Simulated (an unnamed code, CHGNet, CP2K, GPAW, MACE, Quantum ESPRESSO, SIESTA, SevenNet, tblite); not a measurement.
# The unslipped end of a generalised stacking fault on (110) of a KCl-RbCl solid solution (80 atoms) in other programs, against a plane-wave reference

Wanted: errors of other methods on the unslipped end of a generalised stacking fault on (110) of a KCl-RbCl solid solution (80 atoms). A plane-wave run serves as the reference.

Calculated with Quantum ESPRESSO 7.5; Kohn-Sham DFT, PBE, SSSP efficiency 1.3.0 pseudopotentials, plane waves.

### 1. The structure

The cell holds 80 atoms: 13 Rb, 40 Cl and 27 K. Cell: a = 7.339 Å, b = 10.379 Å, c = 26.049 Å, α = 90.0°, β = 90.0°, γ = 90.0°. CsCl-type KCl lattice (a = 3.6697 Å, the value set for the mixture), cell with z along [110], 2 x 2 x 5 periods; the third cell vector is tilted by 0.000 of [001] and lengthened by 0.1 Å, so the stacking has no slip; displaced by a Gaussian of 0.01 Å; 13 of 40 K sites given to Rb at random (lattice constant by Vegard's rule between KCl and RbCl). Then every atom was moved at random, 0.03 Å r.m.s. a Cartesian component. The structure's axis is c.

### 2. The reference run

Contents of pw.in:

```
&control
  calculation = 'scf'
  pseudo_dir = './pseudo'
  outdir = './tmp'
  disk_io = 'none'
  tprnfor = .true.
  tstress = .true.
/
&system
  ibrav = 0
  nat = 80
  ntyp = 3
  ecutwfc = 45
  ecutrho = 360
  nosym = .true.
  occupations = 'smearing'
  smearing = 'fd'
  degauss = 0.003675
/
&electrons
  conv_thr = 4.0e-07
  electron_maxstep = 100
  mixing_beta = 0.2
  mixing_mode = 'local-TF'
  diagonalization = 'david'
/
ATOMIC_SPECIES
Rb 85.468 Rb.upf
Cl 35.450 Cl.upf
K 39.098 K.upf
CELL_PARAMETERS angstrom
7.33940 0.00000 0.00000
0.00000 10.37948 0.00000
0.00000 0.00000 26.04870
ATOMIC_POSITIONS crystal
Rb 0.00891 0.00144 0.99525
Cl 0.25029 0.00235 0.09832
K 0.49689 0.00234 0.99422
Cl 0.75422 0.99896 0.10024
K 0.99751 0.50130 0.99457
Cl 0.24407 0.49724 0.09801
K 0.48678 0.50033 0.99545
Cl 0.75187 0.49703 0.09887
K 0.99884 0.24820 0.09803
Cl 0.25577 0.24764 0.19917
Rb 0.50178 0.24933 0.10085
Cl 0.74989 0.24531 0.19777
[... 64 atom lines left out ...]
K 0.99608 0.75138 0.89555
Cl 0.25071 0.75200 0.99531
Rb 0.50573 0.74768 0.89505
Cl 0.75102 0.74888 0.99293
K_POINTS gamma
```

Command:

```console
$ OMP_NUM_THREADS=1 mpirun -np 4 pw.x -in pw.in > output.txt
```

What it wrote:

```text
Program PWSCF
     gamma-point specific algorithms are used
     one sub-group per band group will be used
     scalapack distributed-memory algorithm (size of sub-group:  2*  2 procs)
     Parallelization info
     sticks:   dense  smooth     PW     G-vecs:    dense   smooth      PW
     Min        1947     973    241               386160   136575   17069
     Max        1950     976    246               386174   136584   17072
     Sum        7793    3901    973              1544661   546327   68281
     bravais-lattice index     =            0
     lattice parameter (alat)  =      13.8695  a.u.
     unit-cell volume          =   13391.1788 (a.u.)^3
     number of atoms/cell      =           80
     number of atomic types    =            3
     number of electrons       =       640.00
[... lines left out ...]
     scf convergence threshold =      4.0E-07
[... lines left out ...]
     number of k points=     1  Fermi-Dirac smearing, width (Ry)=  0.0037
[... lines left out ...]
     total energy              =   -5030.07405218 Ry
[... lines left out ...]
     total energy              =   -5029.10924016 Ry
[... lines left out ...]
     total energy              =   -5029.39032029 Ry
[... lines left out ...]
     total energy              =   -5029.41026072 Ry
[... lines left out ...]
     total energy              =   -5029.41026001 Ry
[... lines left out ...]
   -24.1420 -24.1342 -24.1257 -24.1184 -24.1166 -24.1122 -24.0999 -24.0961
   -24.0877 -24.0871 -24.0798 -24.0651 -24.0621 -24.0595 -24.0456 -24.0364
[...]
11.5513  11.5734  11.5838  11.5952  11.6273  11.6361  11.6831  11.6934
    11.7380  11.7491  11.7748  11.8454  11.8616  11.8786  11.8887  11.9003
     the Fermi energy is     7.7540 ev
!    total energy              =   -5029.41025953 Ry
     estimated scf accuracy    <       0.00000035 Ry
     smearing contrib. (-TS)   =      -0.00000000 Ry
     internal energy E=F+TS    =   -5029.41025953 Ry
     The total energy is F=E-TS. E is the sum of the following terms:
     one-electron contribution =    -629.40699178 Ry
     hartree contribution      =     585.47617416 Ry
     xc contribution           =    -785.72218977 Ry
     ewald contribution        =   -2703.42593367 Ry
     one-center paw contrib.   =   -1496.33131848 Ry
     convergence has been achieved in  28 iterations
     negative rho (up, down):  5.788E-01 0.000E+00
     Forces acting on atoms (cartesian axes, Ry/au):
     atom    1 type  1   force =    -0.00789337   -0.00185813    0.00428511
     atom    2 type  2   force =    -0.00281471   -0.00749183   -0.00280795
     atom    3 type  3   force =     0.00464886   -0.00070351    0.00340921
[...]
atom   79 type  1   force =    -0.00649014    0.00074126    0.00208194
     atom   80 type  2   force =    -0.00012441   -0.00227365    0.01571879
     Total force =     0.080079     Total SCF correction =     0.000996
     Computing stress (Cartesian axis) and pressure
     negative rho (up, down):  5.788E-01 0.000E+00
          total   stress  (Ry/bohr**3)                   (kbar)     P=       53.86
   0.00047690   0.00000025   0.00000154           70.15        0.04        0.23
   0.00000025   0.00032389  -0.00000047            0.04       47.65       -0.07
   0.00000154  -0.00000047   0.00029758            0.23       -0.07       43.78
     Message from routine punch:
     Nothing written, as per user request (disk_io='none')
```

Run time: 11 min. Hardware: 4 MPI ranks of Arm Neoverse V1, shared host; peak memory 5.1 GiB.

Banners, paths, timers and routine set-up lines are dropped from the logs unmarked, and long logs keep their key lines alone; longer cuts are marked.

Numbers from this run:

* r.m.s. force component: 0.1329 eV/Å
* longest force: 0.5355 eV/Å
* pressure: 5.386 GPa
* gap (highest filled to lowest empty level): 5.506 eV

### 3. What was run beside it

The programs:
- CP2K 2026.2: Gaussian basis with GTH pseudopotentials and a plane-wave density; labels give functional, basis (MOLOPT sets; SR short-range, UZH the newer set with its own potentials), grid cutoff/relative cutoff and solver (OT: orbital transformation; TRS4, TC2, SIGN: linear-scaling purification with its sparsity filter), or its built-in tight binding.
- GPAW 26.7.0: PAW with atomic orbitals (LCAO), plane waves or a real-space grid of spacing h.
- MACE: machine-learned potential, published weights.
- Quantum ESPRESSO 7.5: plane waves; labels (QE) give functional, pseudopotential set and cutoffs of waves/density.
- SIESTA 5.4.2: numerical atomic orbitals, whose automatically made sets are far from complete, with PseudoDojo norm-conserving potentials that we converted to its format (checked against plane waves on the same files for H, C, O, Si, Ge and Ca alone); labels give functional, basis size, energy shift and mesh cutoff.
- SevenNet: machine-learned potential, published weights.
- tblite 0.8.0: extended tight binding, driven from Python.

All use the same cell and atoms; the electronic-structure runs use the same k-mesh, and an electronic temperature of 580 K (0.05 eV) where levels are smeared.

Differences are against the plane-wave reference, forces as r.m.s. over components; share is that over the reference's r.m.s. force, slope the least-squares factor from reference forces to these. Total energies of different programs have different zeros and aren't compared.

```csv
run,"Δ force, r.m.s. (meV/Å)",share (%),slope,Δ pressure (GPa),Δ gap (eV),cores,CPU time,memory (GiB)
reference,-,-,-,-,-,4,44 min,5.1
"CP2K PBE+D3, DZVP-MOLOPT-SR, 600/50 Ry, diagonalisation",8.12,6.11,1.050,-0.165,0.0093,2,-,-
"CP2K PBE, DZVP-MOLOPT-SR, 300/50 Ry, diagonalisation (coarse)",10.2,7.66,1.073,0.378,0.0093,2,-,-
"CP2K PBE, DZVP-MOLOPT-SR, 420/50 Ry, diagonalisation (coarse)",10.0,7.54,1.072,0.378,0.0093,2,-,-
"CP2K PBE, DZVP-MOLOPT-SR, 600/50 Ry, diagonalisation",10.0,7.55,1.072,0.377,0.0093,2,-,-
"CP2K PBE, TZV2P-UZH, 600/50 Ry, diagonalisation",7.81,5.88,1.053,0.287,-0.0149,2,-,-
"GPAW PBE, LCAO dzp, h 0.2 Å",33.0,24.8,1.059,-,-0.193,1,-,-
"GPAW PBE, LCAO dzp, h 0.2 Å, other mixer settings",32.9,24.7,1.057,-,-0.193,1,-,-
"GPAW PBE, LCAO szp(dzp), h 0.2 Å (coarse)",68.9,51.9,1.115,-,-0.452,1,-,-
MACE MPA-0 medium potential,12.5,9.38,1.047,-0.613,-,1,-,-
"QE PBE, gbrv-1.5, 40/200 Ry",1.90,1.43,0.993,-0.455,-2.0e-4,4,31 min,2.7
"SIESTA PBE, DZP, shift 0.01 Ry, mesh 300 Ry",33.0,24.8,0.960,-0.720,-0.154,2,-,-
SevenNet 0 potential,15.5,11.6,1.076,0.104,-,1,-,-
tblite GFN1-xTB,164,123,0.831,-4.27,-,1,-,-
```

Rows marked coarse were listed beforehand as settings not expected to be converged; some can still land near the reference.

CPU time is summed over cores on a shared host, where runs went side by side, so it is rough. Memory under MPI is the largest rank's times the ranks.

Mean charges by element (e), by run and scheme:

```csv
run,scheme,Rb,Cl,K
"CP2K PBE+D3, DZVP-MOLOPT-SR, 600/50 Ry, diagonalisation",Mulliken,+0.47,-0.52,+0.55
"CP2K PBE+D3, DZVP-MOLOPT-SR, 600/50 Ry, diagonalisation",Hirshfeld,+0.24,-0.23,+0.23
"CP2K PBE, DZVP-MOLOPT-SR, 420/50 Ry, diagonalisation",Mulliken,+0.47,-0.52,+0.55
"CP2K PBE, DZVP-MOLOPT-SR, 420/50 Ry, diagonalisation",Hirshfeld,+0.24,-0.23,+0.23
"CP2K PBE, DZVP-MOLOPT-SR, 600/50 Ry, diagonalisation",Mulliken,+0.47,-0.52,+0.55
"CP2K PBE, DZVP-MOLOPT-SR, 600/50 Ry, diagonalisation",Hirshfeld,+0.24,-0.23,+0.23
"CP2K PBE, TZV2P-UZH, 600/50 Ry, diagonalisation",Mulliken,+0.65,-0.77,+0.82
"CP2K PBE, TZV2P-UZH, 600/50 Ry, diagonalisation",Hirshfeld,+0.25,-0.24,+0.24
"SIESTA PBE, DZP, shift 0.01 Ry, mesh 300 Ry",Hirshfeld,+0.24,-0.22,+0.22
tblite GFN1-xTB,Mulliken,+0.76,-0.68,+0.65
```

Within one program, basis, potentials and functional, energies share a zero. Each run against its twin at the usual cutoff or grid and solver:

```csv
run,twin,Δ energy (meV/atom),"Δ force, r.m.s. (meV/Å)"
"CP2K PBE, DZVP-MOLOPT-SR, 300/50 Ry, diagonalisation","DZVP-MOLOPT-SR, 600/50 Ry, diagonalisation",-0.0083,1.28
"CP2K PBE, DZVP-MOLOPT-SR, 420/50 Ry, diagonalisation","DZVP-MOLOPT-SR, 600/50 Ry, diagonalisation",-0.005,0.63
"GPAW PBE, LCAO dzp, h 0.2 Å, other mixer settings","LCAO dzp, h 0.2 Å",-1.0e-4,0.95
```

### 4. What came out

- reference r.m.s. force component: 0.133 eV/Å
- nearest in forces: QE PBE, gbrv-1.5, 40/200 Ry, 1.4 %
- farthest in forces: tblite GFN1-xTB, 123 %

In words: PBE on plane waves or a grid with other potentials, cutoffs or grids, coarse settings apart, differs from the reference by 1.4 % (QE PBE, gbrv-1.5, 40/200 Ry) of the r.m.s. force; this holds the reference's own error, so differences of a few per cent don't tell which side is nearer the exact PBE result. The PBE runs in local orbitals, coarse settings apart, differ by 5.9 % (CP2K PBE, TZV2P-UZH, 600/50 Ry, diagonalisation) to 25 % (SIESTA PBE, DZP, shift 0.01 Ry, mesh 300 Ry); basis, grid and potentials can all enter. Tight binding differs by 123 % (tblite GFN1-xTB); it is another model, with fitted parameters of its own, and the xTB methods hold dispersion. Machine-learned potentials differ by 9.4 % (MACE MPA-0 medium potential) to 12 % (SevenNet 0 potential); they were trained on other programs' data. Rows with another functional or a dispersion term differ by 6.1 % (CP2K PBE+D3, DZVP-MOLOPT-SR, 600/50 Ry, diagonalisation), which mixes the change of model with differences of basis and potentials. Runs with settings chosen to be coarse differ by 7.5 % (CP2K PBE, DZVP-MOLOPT-SR, 420/50 Ry, diagonalisation) to 52 % (GPAW PBE, LCAO szp(dzp), h 0.2 Å), their programs' other errors included. At the same functional, gaps differ from the reference's 5.51 eV by between -0.45 and +0.01 eV. These are spacings on the run's k-points, which needn't hold the band edges. Charges hang on model, scheme and program or settings: among these rows the mean for K runs from +0.22 to +0.82 e. In the reference: filled and empty levels are parted by 5.51 eV on the run's k-points; the mesh holds the band edges only if they fold onto it, so the gap at this level can be narrower or closed, while semilocal functionals tend to narrow gaps against experiment. Periodic xTB results under one method name differ between programs and library versions. The reference's pressure holds the uncorrected Pulay stress of its 45 Ry basis, so small pressure differences, and their order, may be the reference's own error. Machine-learned potentials mimic data converged in k, so the reference's own k-point error enters their differences. The host structure and its lattice constant were typed by rule, without a check against the phase diagram. The reference's pressure of 5.4 GPa says that the cell would expand at this level of theory. The electronic-structure runs sample only Γ, in a cell whose shortest periodic width is 7 Å.

[Also dropped from logs without a mark: logging warnings of Python, and SIESTA's first energy breakdown and zero terms.]

[Logs are printed without paths, hosts, clocks, repeated set-up lines and the standing remarks that a program may print on its own settings, such as how far it seeks lower states.]

[Hosts, paths, dates, database ids (printed as entryN), source tags and the programs' standing remarks are cut or masked in the printed files.]
